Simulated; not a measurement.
**Converging the field response of a BaF2 (111) film**

Which settings does the induced dipole of a BaF2 (111) film need, and which can be cut?

Main program and level: unnamed code; plane-wave DFT, PBE, built-in PAW, in the first sound run; inputs show where later runs differ.

## Step 1: The starting structure

The cell holds 9 atoms: 6 F and 3 Ba. Cell: a = 4.384 Å, b = 4.384 Å, c = 26.949 Å, α = 90.0°, β = 90.0°, γ = 120.0°. It derives from BaF2 (fluorite BaF2). Vacuum lies along c.

## Step 2: Single point, setting first choice

The first choice: the default cutoff of 420 eV, a 6×6×1 mesh, 18 Å of vacuum, 0.1 V/Å and a tight threshold. Each later run changes one input against this one; other functionals and files bring their own cutoffs.

File input.yaml:

```yaml
crystal:
  lattice:
    - [4.38406204, 0.0, 0.0]
    - [-2.19203102, 3.7967091, 0.0]
    - [0.0, 0.0, 26.9489291724]
  atoms:
    - { symbol: F, position: [0.66666667, 0.33333333, 0.3339650322] }
    - { symbol: Ba, position: [0.33333333, 0.66666667, 0.3671720258] }
    - { symbol: F, position: [0.0, 0.0, 0.4003790193] }
    - { symbol: F, position: [0.33333333, 0.66666667, 0.4667930064] }
    - { symbol: Ba, position: [0.0, 0.0, 0.5] }
    - { symbol: F, position: [0.66666667, 0.33333333, 0.5332069936] }
    - { symbol: F, position: [0.0, 0.0, 0.5996209807] }
    - { symbol: Ba, position: [0.66666667, 0.33333333, 0.6328279742] }
    - { symbol: F, position: [0.33333333, 0.66666667, 0.6660349678] }
kpoints:
  mp_grid: { grid: [6, 6, 1] }
hamiltonian:
  xc: pbe
scf:
  occupations: { method: fixed }
  convergence: { dr2_threshold: 1.0e-10 }
efield:
  axis: 3
  dipole_correction: true
  ramp_position: 0.97
  ramp_width: 0.06
  amplitude: 0.1
output:
  write_potential: true
  write_density: true
  volumetric_format: npy
```

On the command line:

```
$ dft run input.yaml --threads 2 --pin off --max-ram 3072MiB --backend cpu --events-out ev --progress --plain --runs-dir out
```

Numbers of over 12 decimals in the logs are rounded to 6 here.

What it wrote:

```text
Engine: dft, aarch64-unknown-linux-gnu
Pseudopotentials: kind: paw
Pseudopotential: F, paw, valence charge 7, recommended cutoff 420 eV (normal), F.paw
Pseudopotential: Ba, paw, valence charge 10, recommended cutoff 420 eV (normal), Ba.paw
Functional definition: PBE
  parameter kappa = 0.804
  parameter beta = 0.066725
  exchange = pbe_x(kappa = kappa, mu = beta*pi^2/3)
  correlation = pbe_c(beta = beta)
Crystal: 9 atoms, lattice volume = 448.565 Å³
Basis set: ecut = 420 eV, 8797 PW (Γ)
Bands: 45, of which v1, the nominal top of the filled ones, is band 36 counted from 1 (35 counted from 0)
Symmetry: 6 space group operations
k-points: 7 of 36 (time reversal used)
Non-local potential: F, projectors of the file, l = 0: 2, l = 1: 2, l = 2: 1
Non-local potential: Ba, projectors of the file, l = 0: 3, l = 1: 2, l = 2: 2, l = 3: 2
PAW form: soft (Blöchl's): semilocal exchange-correlation on the pseudo side does not see the compensation charge
PAW one-centre angular grid: F, 110 points (default); XC on 64 Gauss nodes
PAW one-centre angular grid: Ba, 194 points (default); XC on 64 Gauss nodes
Initial density: superposition of atomic densities (neutral atoms: chi_scale 0, normalization atom, screened)
Initial wavefunctions: pseudopotential atomic-orbital guess
Functional: x = pbe(κ = 0.804, μ = 0.219515), c = pbe(β = 0.066725)
SCF iter   1: F=—  HF=-22722.650002 eV  |F-HF|=—  |Δ(HF+E_count)|=         —  Δρ=6.38e-2  dr2=1.98e1  ethr=3.10e-3  p=0.103 e·Å  D=4.15e-2 V/Å  ΔV_dip=-1.12 eV  dr2_dipole=1.94e-3  V_vac-E_F(+/−)=14.21/12.87 eV  ⟨swp⟩=6.4  Hψ=1239  notcnv=0  defer=47
efield: sawtooth ramp at fractional position 0.9700 (set: `efield.ramp_position`, or a place that a band, a saddle search or an elastic batch's reference lends), width 0.0600; the density the first Hamiltonian is built on has a dipole p = 0.103 e·Å; the dipole correction subtracts the counter field D = 4.15e-2 V/Å, which shifts the + side's vacuum level by -1.12 eV against the − side's; the planar-averaged density in the ramp window peaks in size at 9.9e-7 e/Å³
preconditioner: auto → Resta (q_TF=auto, 2.011 Å⁻¹)  ε∞=1.7  [insulator: Δε(μ)=8.509 eV  Ē_g=17.741 eV  n_scr=70 (ndim 8)  ℏωp=14.9 eV  f_vac=0.539  ε∞_Penn≈1.7  vacuum switching on, ρ_ref=2.3e-2 e/Å³]
SCF iter   2: F=—  HF=-22717.292135 eV  |F-HF|=—  |Δ(HF+E_count)|=    5.36e0  Δρ=3.90e-2  dr2=2.91e0  ethr=3.10e-3  p=0.069 e·Å  D=2.77e-2 V/Å  ΔV_dip=-0.75 eV  dr2_dipole=2.73e-5  V_vac-E_F(+/−)=9.24/7.52 eV  ⟨swp⟩=3.9  Hψ=807  notcnv=0  defer=45  κ⁻¹=1.0e0(r=1)
SCF iter   3: F=—  HF=-22716.667833 eV  |F-HF|=—  |Δ(HF+E_count)|=   6.24e-1  Δρ=8.64e-3  dr2=4.71e-1  ethr=3.10e-3  p=0.066 e·Å  D=2.65e-2 V/Å  ΔV_dip=-0.71 eV  dr2_dipole=4.48e-5  V_vac-E_F(+/−)=9.49/7.73 eV  ⟨swp⟩=2.0  Hψ=600  notcnv=0  defer=38  κ⁻¹=9.6e-3(r=2)
SCF iter   4: F=—  HF=-22716.658926 eV  |F-HF|=—  |Δ(HF+E_count)|=   8.91e-3  Δρ=2.59e-3  dr2=2.33e-2  ethr=6.54e-4  p=0.055 e·Å  D=2.20e-2 V/Å  ΔV_dip=-0.59 eV  dr2_dipole=1.19e-5  V_vac-E_F(+/−)=8.09/6.22 eV  ⟨swp⟩=3.6  Hψ=552  notcnv=0  defer=49  κ⁻¹=7.3e-4(r=3)
SCF iter   5: F=—  HF=-22716.656692 eV  |F-HF|=—  |Δ(HF+E_count)|=   2.23e-3  Δρ=8.91e-4  dr2=2.44e-3  ethr=3.23e-5  p=0.057 e·Å  D=2.29e-2 V/Å  ΔV_dip=-0.62 eV  dr2_dipole=1.01e-6  V_vac-E_F(+/−)=8.22/6.37 eV  ⟨swp⟩=3.0  Hψ=514  notcnv=0  defer=49  κ⁻¹=1.5e-4(r=4)
SCF iter   6: F=—  HF=-22716.657689 eV  |F-HF|=—  |Δ(HF+E_count)|=   9.97e-4  Δρ=4.32e-4  dr2=4.96e-4  ethr=3.39e-6  p=0.058 e·Å  D=2.34e-2 V/Å  ΔV_dip=-0.63 eV  dr2_dipole=6.22e-8  V_vac-E_F(+/−)=8.25/6.42 eV  ⟨swp⟩=3.3  Hψ=440  notcnv=0  defer=49  κ⁻¹=1.7e-5(r=5)
SCF iter   7: F=—  HF=-22716.657881 eV  |F-HF|=—  |Δ(HF+E_count)|=   1.92e-4  Δρ=1.14e-4  dr2=5.73e-5  ethr=6.89e-7  p=0.058 e·Å  D=2.33e-2 V/Å  ΔV_dip=-0.63 eV  dr2_dipole=7.55e-9  V_vac-E_F(+/−)=8.24/6.40 eV  ⟨swp⟩=2.7  Hψ=568  notcnv=0  defer=49  κ⁻¹=2.3e-7(r=6)
SCF iter   8: F=—  HF=-22716.657878 eV  |F-HF|=—  |Δ(HF+E_count)|=   2.75e-6  Δρ=5.63e-5  dr2=1.30e-5  ethr=7.96e-8  p=0.058 e·Å  D=2.34e-2 V/Å  ΔV_dip=-0.63 eV  dr2_dipole=4.50e-9  V_vac-E_F(+/−)=8.25/6.41 eV  ⟨swp⟩=2.1  Hψ=505  notcnv=0  defer=49  κ⁻¹=9.1e-8(r=7)
SCF iter   9: F=—  HF=-22716.657868 eV  |F-HF|=—  |Δ(HF+E_count)|=   1.00e-5  Δρ=1.13e-5  dr2=4.25e-7  ethr=1.80e-8  p=0.058 e·Å  D=2.33e-2 V/Å  ΔV_dip=-0.63 eV  dr2_dipole=1.49e-10  V_vac-E_F(+/−)=8.25/6.41 eV  ⟨swp⟩=2.0  Hψ=488  notcnv=0  defer=47  κ⁻¹=1.7e-8(r=8)
SCF iter  10: F=—  HF=-22716.658187 eV  |F-HF|=—  |Δ(HF+E_count)|=   3.19e-4  Δρ=4.35e-6  dr2=7.27e-8  ethr=5.90e-10  p=0.058 e·Å  D=2.33e-2 V/Å  ΔV_dip=-0.63 eV  dr2_dipole=3.26e-11  V_vac-E_F(+/−)=8.25/6.41 eV  ⟨swp⟩=2.0  Hψ=546  notcnv=0  defer=45  κ⁻¹=6.5e-9(r=8)
SCF iter  11: F=—  HF=-22716.658187 eV  |F-HF|=—  |Δ(HF+E_count)|=   2.67e-9  Δρ=4.27e-7  dr2=4.94e-10  ethr=1.01e-10  p=0.058 e·Å  D=2.33e-2 V/Å  ΔV_dip=-0.63 eV  dr2_dipole=4.32e-14  V_vac-E_F(+/−)=8.25/6.41 eV  ⟨swp⟩=2.0  Hψ=498  notcnv=0  defer=45  κ⁻¹=8.7e-9(r=8)
SCF iter  12: F=-22716.658187 eV  HF=-22716.658187 eV  |F-HF|=3.64e-11  |Δ(HF+E_count)|=  1.46e-10  Δρ=1.67e-7  dr2=4.46e-11  ethr=1.00e-12  p=0.058 e·Å  D=2.33e-2 V/Å  ΔV_dip=-0.63 eV  dr2_dipole=6.35e-14  V_vac-E_F(+/−)=8.25/6.41 eV  ⟨swp⟩=22.0  Hψ=1981  notcnv=0
SCF 1 converged in 12 iterations: F = -22716.658187 eV  dr2 = 4.46e-11
  greatest PAW one-centre occupation: 0.955 electrons in one spin orbital (limit 2), on the Ba atom at site 4 (counted from 0), in its partial waves of l = 0
WARN: The output density's exchange-correlation potential varies sharply where the density is thin. Do not read a vacuum level from v_tot or v_xc, or from such a field of the output density. On a cell that repeats whose density bears no net charge and no dipole along the vacuum's axis use v_es (v_loc + v_h of the components); under efield.dipole_correction with no amplitude use v_es + v_field, which holds any externa [...]
SCF converged after 12 iterations
Stability not checked: this state was not tested for a lower state beside it, because the mixer in use, unlike msr1, does not test its closes by its own steps (another_mixer; see scf.mixing.algorithm and scf.lower_state_search)
Free energy (F): -22716.658187 eV
Harris-Foulkes:  -22716.658187 eV  (|F-HF|=3.64e-11)
Internal energy: -22716.658187 eV  (E = F + TS)
E sigma→0 (E₀):  -22716.658187 eV
Fermi energy:    -2.988585 eV
Dipole field:    D = 0.023336 V/Å  (p = 0.057848 e·Å, saw-weighted, corrected)
Work function:   not extracted (applied field tilts the vacuum); planar V_es + V_field profile in the machine report
Levels:          The Fermi level and band energies are counted from a zero that moves with the ramp; work functions are not
--- Per-component energies (eV) ---
  E_band       = -773.839136
  E_kinetic    = 1748.108058
  E_local      = -51855.520877  (includes V_loc(G=0)·N_el)
  E_nonlocal   = 610.202200
  E_hartree    = 25126.889084
  E_xc         = -989.207574
  E_vxc        = -1028.100763  (∫ρ·V_xc dr)
  E_paw        = -16879.378343  (= ΣΔE_a)
  E_vpaw       = -502.314084  (= ΣTr[D̂ρ^β])
  E_aug_tail   = 0.012378  (compensation charges beyond the density's cutoff)
  E_efield     = -0.005110  (sawtooth field / dipole correction)
  E_vefield    = -0.004435  (∫n·V_field dr)
  E_ewald      = 19522.241996
  E_smearing   = -0.000000  (= −TS)
  E_closure    = 0.000000  (closes the sum)
  Σ components = -22716.658187   (vs F -22716.658187, Δ=0.00e0)
--- Band table (eV; the first three rows and the last of 7) ---
  k-point 0: bands = [... 32 lower, -3.3927, -3.1617, -3.0589, -3.0589, 2.9196, 3.4507, 3.9537, 4.3495, ... 5 higher]
  k-point 1: bands = [... 32 lower, -3.3770, -3.2099, -3.0677, -3.0312, 3.2598, 3.8159, 4.2566, 4.5176, ... 5 higher]
  k-point 2: bands = [... 32 lower, -3.3616, -3.2056, -3.0860, -2.9994, 3.9697, 4.1565, 4.4682, 4.6784, ... 5 higher]
  k-point 6: bands = [... 32 lower, -3.4339, -3.1274, -3.0767, -3.0597, 4.1800, 4.3258, 4.6759, 5.0615, ... 5 higher]
```

Run time: 19 s. Hardware: 2 threads of Arm Neoverse N1, shared host; peak memory 0.61 GiB.

Reading the cycles: dr2 is the Hartree energy of the density residual (eV), the measure of convergence; HF is the Harris–Foulkes estimate of the energy, which meets the free energy F at convergence.

Numbers from this step:

| Property | Result |
| --- | --- |
| gap on the k-mesh | 5.908 eV |
| dipole along the normal | 0.05785 e·Å |
| equivalent conductor thickness p/(ε₀AE) | 6.289 Å |

Running mean over 3.58 Å of the planar mean, with the applied field; the ramp of the sawtooth is left out. The electron's electrostatic potential energy less the highest filled level by z:

```
z (Å)  electron's electrostatic potential energy less the highest filled level (eV)
    4                                                                          6.73
    5                                                                          6.83
    6                                                                          6.91
    7                                                                          6.47
    8                                                                          3.90
    9                                                                          1.07
   10                                                                         0.157
   11                                                                         0.118
   12                                                                         0.105
   13                                                                         0.127
   14                                                                         0.169
   15                                                                         0.234
   16                                                                         0.332
   17                                                                         0.460
   18                                                                          1.59
   19                                                                          4.57
   20                                                                          7.23
   21                                                                          7.78
   22                                                                          7.90
   23                                                                          8.00
```

The dipole corresponds to a conductor 6.289 Å thick.

## Step 3: Single point, box 26.9 Å

input.yaml: that of step 2 with these lines changed.

```diff
@@ -28,2 +28,4 @@
   amplitude: 0.1
+basis:
+  ecutwfc: "250 eV"
 output:
```

What it wrote:

```text
Warning: basis.ecutwfc = 250 eV is below the records' recommended 420 eV, and the density's cutoff is lower with it unless basis.ecutrho_ratio is high enough to keep the records' density cutoff: compare with a run at a higher cutoff
[...]
k-point 0: bands = [... 32 lower, -3.4872, -3.2638, -3.1548, -3.1548, 2.8231, 3.3511, 3.6720, 4.1886, ... 5 higher]
  k-point 1: bands = [... 32 lower, -3.4593, -3.2933, -3.1662, -3.1118, 3.1636, 3.7273, 3.9778, 4.3677, ... 5 higher]
  k-point 2: bands = [... 32 lower, -3.4532, -3.2697, -3.2096, -3.0915, 3.8968, 4.0788, 4.3974, 4.6082, ... 5 higher]
  k-point 6: bands = [... 32 lower, -3.5281, -3.2006, -3.1652, -3.1622, 4.1024, 4.2492, 4.6242, 5.0135, ... 5 higher]
[key lines of the parts left out:]
SCF converged after 12 iterations
Free energy (F): -22698.985714 eV
Fermi energy:    -3.071194 eV
Dipole field:    D = 0.023220 V/Å  (p = 0.057561 e·Å, saw-weighted, corrected)
```

Run time: 7.5 s. Hardware: 2 threads; peak memory 0.41 GiB; 15 s of CPU time.

The dipole corresponds to a conductor 6.258 Å thick, -0.50 % from the first choice, at 0.40 times its CPU time.

## Step 4: Run, box 26.9 Å

input.yaml: that of step 3 with these lines changed.

```diff
@@ -29,3 +29,3 @@
 basis:
-  ecutwfc: "250 eV"
+  ecutwfc: "330 eV"
 output:
```

What it wrote:

```text
[...]
Crystal: 9 atoms, lattice volume = 448.565 Å³
Basis set: ecut = 330 eV, 6199 PW (Γ)
Bands: 45, of which v1, the nominal top of the filled ones, is band 36 counted from 1 (35 counted from 0)
Symmetry: 6 space group operations
k-points: 7 of 36 (time reversal used)
[...]
k-point 0: bands = [... 32 lower, -3.4110, -3.1749, -3.0767, -3.0767, 2.9059, 3.4375, 3.8864, 4.3135, ... 5 higher]
  k-point 1: bands = [... 32 lower, -3.3920, -3.2247, -3.0840, -3.0451, 3.2456, 3.8044, 4.1923, 4.4824, ... 5 higher]
  k-point 2: bands = [... 32 lower, -3.3739, -3.2178, -3.1002, -3.0111, 3.9593, 4.1463, 4.4590, 4.6689, ... 5 higher]
  k-point 6: bands = [... 32 lower, -3.4472, -3.1398, -3.0892, -3.0722, 4.1712, 4.3171, 4.6700, 5.0563, ... 5 higher]
[key lines of the parts left out:]
SCF converged after 12 iterations
Free energy (F): -22715.216165 eV
Fermi energy:    -3.001524 eV
Dipole field:    D = 0.023315 V/Å  (p = 0.057795 e·Å, saw-weighted, corrected)
```

Run time: 12 s. Hardware: 2 threads; peak memory 0.49 GiB; 23 s of CPU time.

The dipole corresponds to a conductor 6.283 Å thick, -0.09 % from the first choice, at 0.63 times its CPU time.

## Step 5: Single point, box 26.9 Å (run 2)

input.yaml: that of step 4 with these lines changed.

```diff
@@ -29,3 +29,3 @@
 basis:
-  ecutwfc: "330 eV"
+  ecutwfc: "600 eV"
 output:
```

What it wrote:

```text
[...]
Crystal: 9 atoms, lattice volume = 448.565 Å³
Basis set: ecut = 600 eV, 14993 PW (Γ)
Bands: 45, of which v1, the nominal top of the filled ones, is band 36 counted from 1 (35 counted from 0)
Symmetry: 6 space group operations
k-points: 7 of 36 (time reversal used)
[...]
k-point 0: bands = [... 32 lower, -3.3919, -3.1611, -3.0582, -3.0582, 2.9215, 3.4520, 3.9715, 4.3607, ... 5 higher]
  k-point 1: bands = [... 32 lower, -3.3764, -3.2094, -3.0671, -3.0306, 3.2621, 3.8171, 4.2724, 4.5292, ... 5 higher]
  k-point 2: bands = [... 32 lower, -3.3610, -3.2050, -3.0854, -2.9989, 3.9717, 4.1562, 4.4688, 4.6790, ... 5 higher]
  k-point 6: bands = [... 32 lower, -3.4334, -3.1267, -3.0760, -3.0591, 4.1792, 4.3250, 4.6779, 5.0632, ... 5 higher]
[key lines of the parts left out:]
SCF converged after 12 iterations
Free energy (F): -22716.689855 eV
Fermi energy:    -2.988023 eV
Dipole field:    D = 0.023337 V/Å  (p = 0.057851 e·Å, saw-weighted, corrected)
```

Run time: 30 s. Hardware: 2 threads; peak memory 0.88 GiB; 58 s of CPU time.

The dipole corresponds to a conductor 6.289 Å thick, +0.01 % from the first choice, at 1.6 times its CPU time.

## Step 6: Single point, box 26.9 Å (run 3)

input.yaml: that of step 5 with these lines changed.

```diff
@@ -16,3 +16,3 @@
 kpoints:
-  mp_grid: { grid: [6, 6, 1] }
+  mp_grid: { grid: [1, 1, 1] }
 hamiltonian:
@@ -28,4 +28,2 @@
   amplitude: 0.1
-basis:
-  ecutwfc: "600 eV"
 output:
```

What it wrote:

```text
[...]
Crystal: 9 atoms, lattice volume = 448.565 Å³
Basis set: ecut = 420 eV, 8797 PW (Γ)
Bands: 45, of which v1, the nominal top of the filled ones, is band 36 counted from 1 (35 counted from 0)
Symmetry: 6 space group operations
k-points: 1
[...]
Internal energy: -22718.705905 eV  (E = F + TS)
E sigma→0 (E₀):  -22718.705905 eV
Fermi energy:    -3.182379 eV
Dipole field:    D = 0.023717 V/Å  (p = 0.058793 e·Å, saw-weighted, corrected)
Work function:   not extracted (applied field tilts the vacuum); planar V_es + V_field profile in the machine report
[...]
--- Band table (eV) ---
  k-point 0: bands = [... 32 lower, -3.5107, -3.3132, -3.1824, -3.1824, 2.8987, 3.4451, 3.9284, 4.3437, ... 5 higher]
[key lines of the parts left out:]
SCF converged after 12 iterations
Free energy (F): -22718.705905 eV
```

Elapsed: 2.6 s, on 2 threads; peak memory 0.4 GiB.

The dipole corresponds to a conductor 6.392 Å thick, +1.63 % from the first choice, at 0.13 times its CPU time.

## Step 7: Single point, box 26.9 Å (run 4)

input.yaml: that of step 6 with these lines changed.

```diff
@@ -16,3 +16,3 @@
 kpoints:
-  mp_grid: { grid: [1, 1, 1] }
+  mp_grid: { grid: [2, 2, 1] }
 hamiltonian:
```

What it wrote:

```text
[...]
Crystal: 9 atoms, lattice volume = 448.565 Å³
Basis set: ecut = 420 eV, 8797 PW (Γ)
Bands: 45, of which v1, the nominal top of the filled ones, is band 36 counted from 1 (35 counted from 0)
Symmetry: 6 space group operations
k-points: 2 of 4
[...]
Fermi energy:    -2.976647 eV
Dipole field:    D = 0.023307 V/Å  (p = 0.057776 e·Å, saw-weighted, corrected)
Work function:   not extracted (applied field tilts the vacuum); planar V_es + V_field profile in the machine report
[...]
--- Band table (eV) ---
  k-point 0: bands = [... 32 lower, -3.3712, -3.1421, -3.0370, -3.0370, 2.9224, 3.4542, 3.9547, 4.3521, ... 5 higher]
  k-point 1: bands = [... 32 lower, -3.3511, -3.1109, -3.0739, -2.9766, 3.9057, 4.3209, 4.8620, 5.0412, ... 5 higher]
[key lines of the parts left out:]
SCF converged after 12 iterations
Free energy (F): -22716.575315 eV
```

It took 4 s on 2 threads; peak memory 0.52 GiB; 7.6 s of CPU time.

The dipole corresponds to a conductor 6.281 Å thick, -0.12 % from the first choice, at 0.21 times its CPU time.

## Step 8: Run, box 26.9 Å (run 2)

input.yaml: that of step 7 with these lines changed.

```diff
@@ -16,3 +16,3 @@
 kpoints:
-  mp_grid: { grid: [2, 2, 1] }
+  mp_grid: { grid: [3, 3, 1] }
 hamiltonian:
```

What it wrote:

```text
[...]
Crystal: 9 atoms, lattice volume = 448.565 Å³
Basis set: ecut = 420 eV, 8797 PW (Γ)
Bands: 45, of which v1, the nominal top of the filled ones, is band 36 counted from 1 (35 counted from 0)
Symmetry: 6 space group operations
k-points: 3 of 9 (time reversal used)
[...]
--- Band table (eV) ---
  k-point 0: bands = [... 32 lower, -3.3919, -3.1610, -3.0581, -3.0581, 2.9199, 3.4510, 3.9538, 4.3497, ... 5 higher]
  k-point 1: bands = [... 32 lower, -3.3609, -3.2049, -3.0852, -2.9987, 3.9700, 4.1570, 4.4686, 4.6788, ... 5 higher]
  k-point 2: bands = [... 32 lower, -3.4333, -3.1266, -3.0759, -3.0590, 4.1806, 4.3264, 4.6763, 5.0619, ... 5 higher]
[key lines of the parts left out:]
SCF converged after 12 iterations
Free energy (F): -22716.656614 eV
Fermi energy:    -2.998740 eV
Dipole field:    D = 0.023334 V/Å  (p = 0.057843 e·Å, saw-weighted, corrected)
```

It took 8.7 s on 2 threads; peak memory 0.53 GiB.

The dipole corresponds to a conductor 6.288 Å thick, -0.01 % from the first choice, at 0.46 times its CPU time.

(Part 1 of 3 ends here.)

[Logs are printed without paths, hosts, clocks, repeated set-up lines and the standing remarks that a program may print on its own settings, such as how far it seeks lower states.]

[Hosts, paths, dates, database ids (printed as entryN), source tags and the programs' standing remarks are cut or masked in the printed files.]

[Maps of the electrostatic potential energy from the program leave out the sawtooth potential of an applied field or a dipole correction, so their vacuum need not be flat; planar profiles and work functions include it.]
